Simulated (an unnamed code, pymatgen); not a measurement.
# Powder pattern of LiHfMg3Cu3

Space group Amm2 (no. 38), a = 3.2022 Å, b = 8.9605 Å, c = 9.1027 Å.

| site | atom | x | y | z |
| --- | --- | --- | --- | --- |
| 2b | Hf | 1/2 | 1/2 | 0.1174 |
| 2a | Cu | 0 | 1/2 | 0.8864 |
| 4d | Cu | 0 | 0.7406 | 0.1202 |
| 2b | Mg | 1/2 | 1/2 | 0.6423 |
| 4e | Mg | 1/2 | 0.7439 | 0.8692 |
| 2a | Li | 0 | 1/2 | 0.3914 |

The structure is made up (other elements in a known structure type) and was relaxed with DFT (PBEsol) in that symmetry; it need not be stable.

Q: Which lines appear with neutrons of λ = 2.52 Å between 10° and 80°, and how strong are they (lines of intensity 0.5 or more; no thermal factor)?

| 2θ (°) | d (Å) | I | hkl |
| --- | --- | --- | --- |
| 22.760 | 6.3857 | 23.1 | 011 |
| 32.144 | 4.5513 | 6.1 | 002 |
| 32.668 | 4.4802 | 2.2 | 020 |
| 52.007 | 2.8739 | 1.8 | 013 |
| 52.231 | 2.8624 | 5.1 | 111 |
| 52.717 | 2.8379 | 3.1 | 031 |
| 57.516 | 2.6189 | 2.0 | 102 |
| 57.849 | 2.6052 | 4.4 | 120 |
| 67.240 | 2.2757 | 24.6 | 004 |
| 67.736 | 2.2610 | 100.0 | 122 |
| 68.454 | 2.2401 | 24.5 | 040 |
| 72.187 | 2.1388 | 7.0 | 113 |
| 72.591 | 2.1286 | 0.8 | 033 |
| 72.776 | 2.1239 | 5.2 | 131 |
| 76.780 | 2.0289 | 2.0 | 024 |
| 77.645 | 2.0099 | 2.8 | 042 |

The strongest lines are 122 at 67.74°, 004 at 67.24° and 040 at 68.45°. Calculated with pymatgen: kinematic powder neutron diffraction, constant wavelength, bound coherent scattering lengths of natural elements, Lorentz factor 1/(sin² θ cos θ), nuclear scattering alone.

Intensity goes as |F|² × multiplicity × Lorentz factor, with F = Σ b exp(−B s²) × Σ exp 2πi(hx + ky + lz) over the elements, s = sin θ/λ (b in fm):

| hkl | s (Å⁻¹) | Hf: b·T × phase sum | Cu: b·T × phase sum | Mg: b·T × phase sum | Li: b·T × phase sum | abs F | m | L | I |
| --- | --- | --- | --- | --- | --- | --- | --- | --- | --- |
| 122 | 0.221 | 7.70 × (-0.19-1.99i) | 7.72 × (0.04-5.94i) | 5.38 × (0.14-5.93i) | -1.90 × (0.41-1.96i) | 89.4 | 8 | 3.9 | 100.0 |
| 120 | 0.192 | 7.70 × (-2.00) | 7.72 × (-1.97) | 5.38 × (1.99) | -1.90 × (2.00) | 23.7 | 4 | 4.9 | 4.4 |
| 111 | 0.175 | 7.70 × (1.48+1.34i) | 7.72 × (-1.68+1.15i) | 5.38 × (-1.15-1.67i) | -1.90 × (1.55-1.26i) | 16.6 | 8 | 5.7 | 5.1 |

For 122, |F| is 91 % of what all atoms in phase would give; for 111 it is 17 %.

Wall times of the underlying runs (LiHfMg3Cu3), all on 4 threads of Arm Neoverse V2, shared host:

| program | run | level | atoms | k-mesh | cutoff | wall time |
| --- | --- | --- | --- | --- | --- | --- |
| pymatgen | neutron powder pattern | – | – | – | – | 1.3 s |
| unnamed code | cell relaxation | PBEsol, spin-polarised | 8 | 6×5×5 | 420 eV | 14 min |

[A formula made up here can match a known compound.]
